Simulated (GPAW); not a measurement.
# Ballistic transport through ethene-1,2-dithiol between two Al chains, cheap and dear, part 2 of 2

Wanted: the zero-bias transmission of ethene-1,2-dithiol between two Al chains on a ladder of levels, with run times.

GPAW 26.7.0; GPAW LCAO, PAW setups; Landauer transmission from Green's functions with principal layers (ASE), zero bias.

So far, transmission at the Fermi level (one spin): step 2 (double-zeta polarised basis, PBE, GPAW) 0.424; step 3 (basis szp(dzp), PBE, GPAW) 0.452; step 4 (basis sz(dzp), PBE, GPAW) 0.465; step 5 (revPBE) 0.414.

## Step 8: Broadening 1e-05, SCF mesh 1×1×6, density threshold 0.01

The broadening keeps the Green's functions finite; too large a value absorbs electrons where channels are open and leaks them where none are. The SCF mesh sets the Fermi level of the repeated cell. The Hamiltonian is taken from the last density. The density threshold is one of the tests that end the cycle; the energy must settle too, so a loose value may not be the test that decides.

This step: GPAW LCAO, PAW setups; Landauer transmission from Green's functions with principal layers (ASE), zero bias (GPAW 26.7.0).

run.py

```python
import json
import numpy as np
from ase import Atoms
from ase.transport.calculators import TransportCalculator
from gpaw import GPAW, FermiDirac
from gpaw.lcao.tools import get_lcao_hamiltonian
from scipy.linalg import eigh

# The junction with lead layers at both ends, along the third cell vector
device = Atoms(
    ['Al', 'Al', 'Al', 'Al', 'Al', 'Al', 'S', 'H', 'C', 'C', 'H', 'S', 'Al', 'Al', 'Al', 'Al', 'Al', 'Al'],
    positions=[
        [4.75206, 4.50000, 1.20000],
        [4.75206, 4.50000, 3.60000],
        [4.75206, 4.50000, 6.00000],
        [4.75206, 4.50000, 8.40000],
        [4.75206, 4.50000, 10.80000],
        [4.75206, 4.50000, 13.20000],
        [3.87015, 4.50000, 15.21550],
        [6.25412, 4.50000, 16.84200],
        [4.13935, 4.50000, 16.92534],
        [5.36477, 4.50000, 17.46496],
        [3.25000, 4.50000, 17.54830],
        [5.63398, 4.50000, 19.17481],
        [4.75206, 4.50000, 21.19030],
        [4.75206, 4.50000, 23.59030],
        [4.75206, 4.50000, 25.99030],
        [4.75206, 4.50000, 28.39030],
        [4.75206, 4.50000, 30.79030],
        [4.75206, 4.50000, 33.19030]],
    cell=[[9.50412, 0.0, 0.0], [0.0, 9.0, 0.0], [0.0, 0.0, 34.3903]],
    pbc=True)

# One principal layer of the lead: the first 4 atoms of the device
lead = Atoms(
    ['Al', 'Al', 'Al', 'Al'],
    positions=[
        [4.75206, 4.50000, 1.20000],
        [4.75206, 4.50000, 3.60000],
        [4.75206, 4.50000, 6.00000],
        [4.75206, 4.50000, 8.40000]],
    cell=[[9.50412, 0.0, 0.0], [0.0, 9.0, 0.0], [0.0, 0.0, 9.6]],
    pbc=True)

settings = dict(mode='lcao', basis='dzp', xc='PBE', h=0.2,
                occupations=FermiDirac(0.1), maxiter=250,
                mixer=dict(beta=0.1, nmaxold=8, weight=100.0),
                convergence=dict(density=0.01))
energies = np.arange(-2, 2 + 1e-9, 0.05)
eta = 1e-05
n1, n2 = 1, 1
# k and -k transmit alike, so half of the mesh across the current serves
mesh = [(i, j) for i in range(n1) for j in range(n2) if (i, j) <= (-i % n1, -j % n2)]
weights = np.array([1 if (i, j) == (-i % n1, -j % n2) else 2 for i, j in mesh]) / (n1 * n2)

# [... helper functions left out ...]
fermi_lead = ground_state(lead, (1, 1, 12), 'lead.txt')
fermi_device = ground_state(device, (1, 1, 6), 'device.txt')
# [... loop over the mesh left out, but for ...]
        # Shift the lead onto the potential of the device's first layer
        shift = ((H[:, 0, 0] - H0[:, 0, 0]) / S0[0, 0]).real.mean()
# [...]
kT = 8.617333e-5 * 77
bias = [0.1, 0.2, 0.5, 1.0, 1.5, 2.0]
# [... integrals and printing left out ...]
```

The run is started by

```console
> OMP_NUM_THREADS=1 OPENBLAS_NUM_THREADS=1 python run.py
```

The program printed:

```text
basis functions: device 218, principal layer 52
Fermi level: lead -3.1845 eV, device -3.0213 eV; lead shifted by 0.0087 eV
largest coupling past the next layer 1.20e-15 eV, largest misfit of the first layer 0.068 eV
  E-E_F (eV)   T (one spin)  channels
    -2.000    7.9367e-04    1.0000
    -1.950    6.6288e-04    1.0000
    -1.900    5.4989e-04    1.0000
    -1.850    4.5273e-04    1.0000
    -1.800    3.6952e-04    1.0000
    -1.750    2.9857e-04    1.0000
    -1.700    2.3830e-04    1.0000
    -1.650    1.8732e-04    1.0000
    -1.600    1.4438e-04    1.0000
    -1.550    1.0839e-04    1.0000
    -1.500    7.8359e-05    1.0000
    -1.450    5.3459e-05    1.0000
    -1.400    3.2949e-05    1.0000
    -1.350    1.6187e-05    1.0000
    -1.300    2.6209e-06    1.0000
    -1.250    2.2893e-14    0.0000
[...]
1.650    6.3830e-01    3.0000
     1.700    6.7049e-01    3.0000
     1.750    7.0426e-01    3.0000
     1.800    7.3937e-01    3.0000
     1.850    7.7552e-01    3.0000
     1.900    8.1234e-01    3.0000
     1.950    8.4936e-01    3.0000
     2.000    8.8603e-01    3.0000
conductance at 77 K: 0.41726 G0 a cell; thermopower 0.3974 uV/K
current from the zero-bias T(E) at 0.1 V: 3.2133 uA
current from the zero-bias T(E) at 0.2 V: 6.3255 uA
current from the zero-bias T(E) at 0.5 V: 14.41 uA
current from the zero-bias T(E) at 1.0 V: 22.005 uA
current from the zero-bias T(E) at 1.5 V: 33.415 uA
current from the zero-bias T(E) at 2.0 V: 40.449 uA
```

The job ended after 61 s (1 thread of Intel Xeon Platinum 8559C (Emerald Rapids), shared host; peak memory 1.2 GiB).

The run finished with changed settings (eta = 1e-05, scf_mesh = [1, 1, 6] and conv = 0.01); it serves as a test.

The two runs compared:

```csv
quantity,this run,sound run,difference
conductance (G₀),0.41726,0.42276,-0.00550
largest coupling past the next principal layer (eV),1.196e-15,1.295e-15,-9.9e-17
largest misfit of the first principal layer (eV),0.067537,0.056069,0.0115
shift that aligns the lead (eV),0.0086829,-0.0095531,0.0182
transmission at the Fermi level (one spin),0.41852,0.42402,-0.00550
```

## Step 9: Another change of settings

A last run, with other settings again.

run.py: that of step 8 with these lines changed.

```diff
@@ -44,8 +44,8 @@
 
-settings = dict(mode='lcao', basis='dzp', xc='PBE', h=0.2,
-                occupations=FermiDirac(0.1), maxiter=250,
+settings = dict(mode='lcao', basis='dzp', xc='PBE0', h=0.2,
+                occupations=FermiDirac(0.1), maxiter=60,
                 mixer=dict(beta=0.1, nmaxold=8, weight=100.0),
-                convergence=dict(density=0.01))
+                convergence=dict(density=0.0001))
 energies = np.arange(-2, 2 + 1e-9, 0.05)
-eta = 1e-05
+eta = 0.0001
 n1, n2 = 1, 1
@@ -57,3 +57,3 @@
 fermi_lead = ground_state(lead, (1, 1, 12), 'lead.txt')
-fermi_device = ground_state(device, (1, 1, 6), 'device.txt')
+fermi_device = ground_state(device, (1, 1, 3), 'device.txt')
 # [... loop over the mesh left out, but for ...]
```

The program printed:

```text
gpaw.dft.LegacyGPAWError
```

Wall time 0.72 s (1 thread); peak memory 0.17 GiB.

The program refused the input before any cycle.

The fault put into the input: an unknown or unserved functional (xc = "PBE0").

## Step 10: What came out

| Item | Value |
| --- | --- |
| conductance | 0.423 G₀ |
| transmission at the Fermi level, mean of the spins | 0.424 |
| thermopower | about 0 (under 1.5 μV/K) |
| open channels of the lead there | 2 |

**Reading.** In the dzp basis the junction conducts 0.423 G₀ at 77 K, with T = 0.424 a spin at the Fermi level; the sz basis reaches that conductance within 10 %. The scatterer reflects about 79 % of the incoming channels at the Fermi level. At the Fermi level two eigenchannels carry the current (0.32 and 0.10). Measured against the first run (dzp), the nearest curve is that of dzp-revPBE (r.m.s. 0.069) and the farthest that of szp (0.19). Over the compared runs wall time goes from 39 s (sz) to 70 s (dzp-revPBE), on a shared host. The geometry was built from estimated bond lengths and not relaxed, so the numbers describe this model structure. Semilocal functionals put molecular levels too near the Fermi level, so such conductances usually come out too high, and chain electrodes have a sharper density of states than real ones. An evenly spaced straight chain is an idealisation: free chains tend to dimerise, zigzag or, where a band edge lies near the Fermi level, turn magnetic. The currents use the zero-bias T(E) throughout, which holds only while the bias is small against the distance to the nearest feature. The energy step is wider than the thermal energy, so the conductance and thermopower rest on interpolation of T(E).

[Logs are printed without paths, hosts, clocks, repeated set-up lines and the standing remarks that a program may print on its own settings, such as how far it seeks lower states.]

[Hosts, paths, dates, database ids (printed as entryN), source tags and the programs' standing remarks are cut or masked in the printed files.]
